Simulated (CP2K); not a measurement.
**Near-edge X-ray absorption of cyclopentenone by TDDFT**

Where do the core excitations of cyclopentenone lie (O K edge), and which settings decide that?

Main program and level: CP2K 2026.2; linear-response TDDFT with core-valence separation, all-electron GAPW.

This is a report of a sequence of runs, with most program output left out.

## (1) The starting structure

Bond lengths: O1–C2 1.221 Å, C2–C3 1.500 Å, C3–C4 1.525 Å, C4–C5 1.495 Å, C2–C6 1.469 Å, C5–C6 1.335 Å, C3–H7 1.093 Å, C3–H8 1.094 Å, C4–H9 1.095 Å, C4–H10 1.095 Å, C5–H11 1.083 Å, C6–H12 1.075 Å. Angles: O1–C2–C3 125.4°, O1–C2–C6 122.8°, C3–C2–C6 111.8°, C2–C3–C4 102.7°, C2–C3–H7 110.2°, C2–C3–H8 110.2°, C4–C3–H7 111.6°, C4–C3–H8 111.6°, H7–C3–H8 110.5°, C3–C4–C5 105.0°, C3–C4–H9 111.1°, C3–C4–H10 111.1°, C5–C4–H9 110.8°, C5–C4–H10 110.8°.

## (2) Relaxing the start structure

The start structure is a rough guess, built from the bonding pattern.

run.inp reads:

```
&GLOBAL
  PROJECT mol
  RUN_TYPE GEO_OPT
  PRINT_LEVEL LOW
  PREFERRED_DIAG_LIBRARY SCALAPACK
&END GLOBAL
&MOTION
  &GEO_OPT
    OPTIMIZER BFGS
    MAX_ITER 60
    MAX_FORCE 6.0E-4
    MAX_DR 6.0E-3
    RMS_DR 3.0E-3
  &END GEO_OPT
&END MOTION
&FORCE_EVAL
  &DFT
    BASIS_SET_FILE_NAME BASIS_MOLOPT_UZH
    POTENTIAL_FILE_NAME POTENTIAL_UZH
    CHARGE 0
    &MGRID
      CUTOFF 320
      REL_CUTOFF 40
    &END MGRID
    &SCF
      EPS_SCF 1.0E-6
      MAX_SCF 60
    &END SCF
    &XC
      &XC_FUNCTIONAL PBE
      &END XC_FUNCTIONAL
    &END XC
  &END DFT
  &SUBSYS
    &CELL
      ABC 12 12 12
      PERIODIC XYZ
    &END CELL
    &TOPOLOGY
      &CENTER_COORDINATES
      &END CENTER_COORDINATES
    &END TOPOLOGY
    &COORD
      O     2.379000    0.337000   -0.628100
      C     1.199700    0.233200   -0.328900
      C     0.514800   -1.038700    0.076500
      C    -0.917900   -0.581200    0.328600
      C    -0.909500    0.887100    0.046000
      C     0.275600    1.374500   -0.328000
      H     0.566300   -1.769900   -0.734900
      H     0.973600   -1.441400    0.983800
      H    -1.217000   -0.776600    1.363500
      H    -1.618900   -1.100700   -0.332700
      H    -1.799700    1.496400    0.140500
      H     0.554000    2.380400   -0.586200
    &END COORD
    &KIND O
      BASIS_SET TZV2P-MOLOPT-PBE-GTH-q6
      POTENTIAL GTH-PBE-q6
    &END KIND
    &KIND C
      BASIS_SET TZV2P-MOLOPT-PBE-GTH-q4
      POTENTIAL GTH-PBE-q4
    &END KIND
    &KIND H
      BASIS_SET TZV2P-MOLOPT-PBE-GTH-q1
      POTENTIAL GTH-PBE-q1
    &END KIND
  &END SUBSYS
&END FORCE_EVAL
```

On the command line:

```
OMP_NUM_THREADS=2 cp2k.psmp -i run.inp -o run.out
```

Run time: 2.3 min. Hardware: 2 threads of Arm Neoverse V2, shared host; peak memory 0.98 GiB.

The optimisation converged. Bond lengths (Å): O1–C2 1.228, C2–C3 1.539, C2–C6 1.480, C3–C4 1.538, C4–C5 1.506, C5–C6 1.347, C–H 1.087 to 1.101.

## (3) O K edge, PBEh(45%), aug-cc-pVDZ

One atom of each bonding pattern is excited: O1 (bonded to C).

run.inp reads:

```
&GLOBAL
  PROJECT mol
  RUN_TYPE ENERGY
  PRINT_LEVEL LOW
  PREFERRED_DIAG_LIBRARY SCALAPACK
&END GLOBAL
&FORCE_EVAL
  &DFT
    BASIS_SET_FILE_NAME EMSL_BASIS_SETS
    POTENTIAL_FILE_NAME POTENTIAL
    AUTO_BASIS RI_XAS MEDIUM
    CHARGE 0
    &MGRID
      CUTOFF 300
      REL_CUTOFF 50
      NGRIDS 5
    &END MGRID
    &QS
      METHOD GAPW
    &END QS
    &POISSON
      PERIODIC NONE
      PSOLVER WAVELET
    &END POISSON
    &SCF
      SCF_GUESS ATOMIC
      EPS_SCF 1.0E-07
      MAX_SCF 60
    &END SCF
    &XC
      &XC_FUNCTIONAL
        &HYB_GGA_XC_PBEH
          _BETA 0.45
        &END HYB_GGA_XC_PBEH
      &END XC_FUNCTIONAL
      &HF
        FRACTION 0.45
        &MEMORY
          MAX_MEMORY 6000
        &END MEMORY
      &END HF
    &END XC
    &XAS_TDP
      &DONOR_STATES
        DEFINE_EXCITED BY_INDEX
        ATOM_LIST 1
        STATE_TYPES 1s
        N_SEARCH 6
        LOCALIZE
      &END DONOR_STATES
      TAMM_DANCOFF T
      N_EXCITED 30
      GRID O 150 200
      &KERNEL
        RI_REGION 3
        &XC_FUNCTIONAL
          &HYB_GGA_XC_PBEH
            _BETA 0.45
          &END HYB_GGA_XC_PBEH
        &END XC_FUNCTIONAL
        &EXACT_EXCHANGE
          FRACTION 0.45
        &END EXACT_EXCHANGE
      &END KERNEL
    &END XAS_TDP
    &LOCALIZE
    &END LOCALIZE
  &END DFT
  &SUBSYS
    &CELL
      ABC 13 13 13
      PERIODIC NONE
    &END CELL
    &TOPOLOGY
      &CENTER_COORDINATES
      &END CENTER_COORDINATES
    &END TOPOLOGY
    &COORD
      O     2.453652    0.341269   -0.620586
      C     1.261687    0.259623   -0.338046
      C     0.517814   -1.022830    0.076216
      C    -0.935241   -0.588684    0.332686
      C    -0.937041    0.889422    0.044887
      C     0.269466    1.358065   -0.326483
      H     0.610319   -1.763200   -0.729747
      H     1.004836   -1.456195    0.959618
      H    -1.264564   -0.783936    1.365197
      H    -1.658828   -1.109482   -0.313818
      H    -1.841624    1.491889    0.136179
      H     0.519524    2.384059   -0.586102
    &END COORD
    &KIND O
      BASIS_SET aug-cc-pVDZ
      POTENTIAL ALL
    &END KIND
    &KIND C
      BASIS_SET aug-cc-pVDZ
      POTENTIAL ALL
    &END KIND
    &KIND H
      BASIS_SET aug-cc-pVDZ
      POTENTIAL ALL
    &END KIND
  &END SUBSYS
&END FORCE_EVAL
```

It took 71 s on 2 threads; peak memory 1.9 GiB; 2.1 min of CPU time.

192 basis functions. The leading line of an atom is its first one with 35 % of the strongest within 2.5 eV of its lowest line over the strength cut. The first lines with a strength over 0.0015, states within 0.01 eV together:

```csv
atom,energy (eV),states,"strength, one atom"
O1 (bonded to C),526.41,1,0.0398
,532.05,1,0.0021
,533.88,1,0.0025
,534.34,1,0.0018
,535.45,1,0.0062
,535.80,1,0.0049
,535.92,1,0.0028
```

On this uncorrected scale the thresholds (GW2X ionisation energy less its shift, from the run below) lie at O1 532.6 eV; lines above them are discretised continuum.

Broadened with Gaussians of full width 0.5 eV, alike atoms added (oscillator strength per eV; rows of zeros left out):

```csv
E (eV),sum
525.75,0.001
526.00,0.012
526.25,0.056
526.50,0.068
526.75,0.021
527.00,0.002
531.25,0.001
531.50,0.002
531.75,0.004
532.00,0.006
532.25,0.005
532.50,0.004
532.75,0.004
533.00,0.003
533.25,0.002
533.50,0.003
533.75,0.007
534.00,0.007
534.25,0.006
534.50,0.007
534.75,0.004
535.00,0.003
535.25,0.010
535.50,0.018
535.75,0.018
536.00,0.014
536.25,0.015
536.50,0.016
536.75,0.021
```

## (4) GW2X correction, O K edge

Changed: GW2X switched on. The orbitals of the earlier run with this functional and basis are copied in, so most of the SCF is skipped.

Changes to run.inp since step 3:

```diff
@@ -25,3 +25,3 @@
     &SCF
-      SCF_GUESS ATOMIC
+      SCF_GUESS RESTART
       EPS_SCF 1.0E-07
@@ -64,2 +64,4 @@
       &END KERNEL
+      &GW2X
+      &END GW2X
     &END XAS_TDP
```

Elapsed: 20 s, on 2 threads; peak memory 2 GiB.

The closing ENERGY line (-267.702 Ha) differs from the SCF total energy (-269.095 Ha); it is printed after the GW2X step and isn't used here.

Against PBEh(45%) in aug-cc-pVDZ, the leading line moves by +4.64 eV, to 531.05 eV.

| atom | GW2X shift (eV) | core ionisation energy (eV) | leading line (eV) | term value (eV) |
| --- | --- | --- | --- | --- |
| O1 | 4.64 | 537.20 | 531.05 | 6.15 |

## (5) Another functional, O K edge

Changed: functional from PBEh(45%) to PBE.

Changes to run.inp since step 3:

```diff
@@ -31,12 +31,5 @@
       &XC_FUNCTIONAL
-        &HYB_GGA_XC_PBEH
-          _BETA 0.45
-        &END HYB_GGA_XC_PBEH
+        &PBE
+        &END PBE
       &END XC_FUNCTIONAL
-      &HF
-        FRACTION 0.45
-        &MEMORY
-          MAX_MEMORY 6000
-        &END MEMORY
-      &END HF
     &END XC
@@ -56,9 +49,5 @@
         &XC_FUNCTIONAL
-          &HYB_GGA_XC_PBEH
-            _BETA 0.45
-          &END HYB_GGA_XC_PBEH
+          &PBE
+          &END PBE
         &END XC_FUNCTIONAL
-        &EXACT_EXCHANGE
-          FRACTION 0.45
-        &END EXACT_EXCHANGE
       &END KERNEL
```

It took 40 s on 2 threads; peak memory 1.2 GiB.

Against PBEh(45%) in aug-cc-pVDZ, the leading line moves by -18.32 eV, to 508.09 eV; the strength of O1's goes from 0.0398 to 0.0160. The next line of O1 over the strength cut lies 2.06 eV higher, against 5.64.

## (6) Another basis, O K edge

Changed: basis from aug-cc-pVDZ to pc-2.

Changes to run.inp since step 3:

```diff
@@ -92,3 +92,3 @@
     &KIND O
-      BASIS_SET aug-cc-pVDZ
+      BASIS_SET pc-2
       POTENTIAL ALL
@@ -96,3 +96,3 @@
     &KIND C
-      BASIS_SET aug-cc-pVDZ
+      BASIS_SET pc-2
       POTENTIAL ALL
@@ -100,3 +100,3 @@
     &KIND H
-      BASIS_SET aug-cc-pVDZ
+      BASIS_SET pc-2
       POTENTIAL ALL
```

Elapsed: 99 s, on 2 threads; peak memory 3.3 GiB.

Against PBEh(45%) in aug-cc-pVDZ, the leading line moves by -0.61 eV, to 525.80 eV; the strength of O1's goes from 0.0398 to 0.0419. The next line of O1 over the strength cut lies 5.27 eV higher, against 5.64.

```csv
atom,energy (eV),states,"strength, one atom"
O1 (bonded to C),525.80,1,0.0419
,531.07,1,0.0017
,532.41,1,0.0019
,533.98,1,0.0019
```

## (7) Scalar relativity, O K edge

Changed: relativity from none to ZORA.

Changes to run.inp since step 3:

```diff
@@ -29,2 +29,7 @@
     &END SCF
+    &RELATIVISTIC
+      METHOD ZORA
+      ZORA_TYPE MP
+      TRANSFORMATION ATOM
+    &END RELATIVISTIC
     &XC
```

The job ended after 71 s (2 threads; peak memory 1.9 GiB; 2.1 min of CPU time).

Against PBEh(45%) in aug-cc-pVDZ, the leading line moves by +0.95 eV, to 527.36 eV.

## (8) The O K edge level by level

```csv
level,exact exchange (%),O1 (eV)
PBE,0,508.09
PBEh(45%),45,526.41
PBEh(45%) + GW2X,45,531.05
```

Leading lines.

## (9) Outcome

```
O 1s ionisation energy, PBEh(45%) + GW2X  : O1 537.20 eV
O K edge, leading lines, PBEh(45%) + GW2X : O1 531.05 eV
```

ZORA raises the O K line by 0.95 eV in this basis. At the O K edge the leading line of O1 moves from 508.1 eV (PBE) to 526.4 eV (PBEh(45%)); with GW2X it lies at 531.0 eV (PBEh(45%)). Lines are vertical, at one geometry, with no vibrational structure. GW2X ionisation energies and lines can be off by 1 to 2 eV either way, and a good line position may hide errors that cancel. These values hold no scalar relativity, about 0.4 eV for O 1s. Rydberg lines, and the discretised continuum above threshold, depend on the basis and the box.

[Logs are printed without paths, hosts, clocks, repeated set-up lines and the standing remarks that a program may print on its own settings, such as how far it seeks lower states.]

[Hosts, paths, dates, database ids (printed as entryN), source tags and the programs' standing remarks are cut or masked in the printed files.]
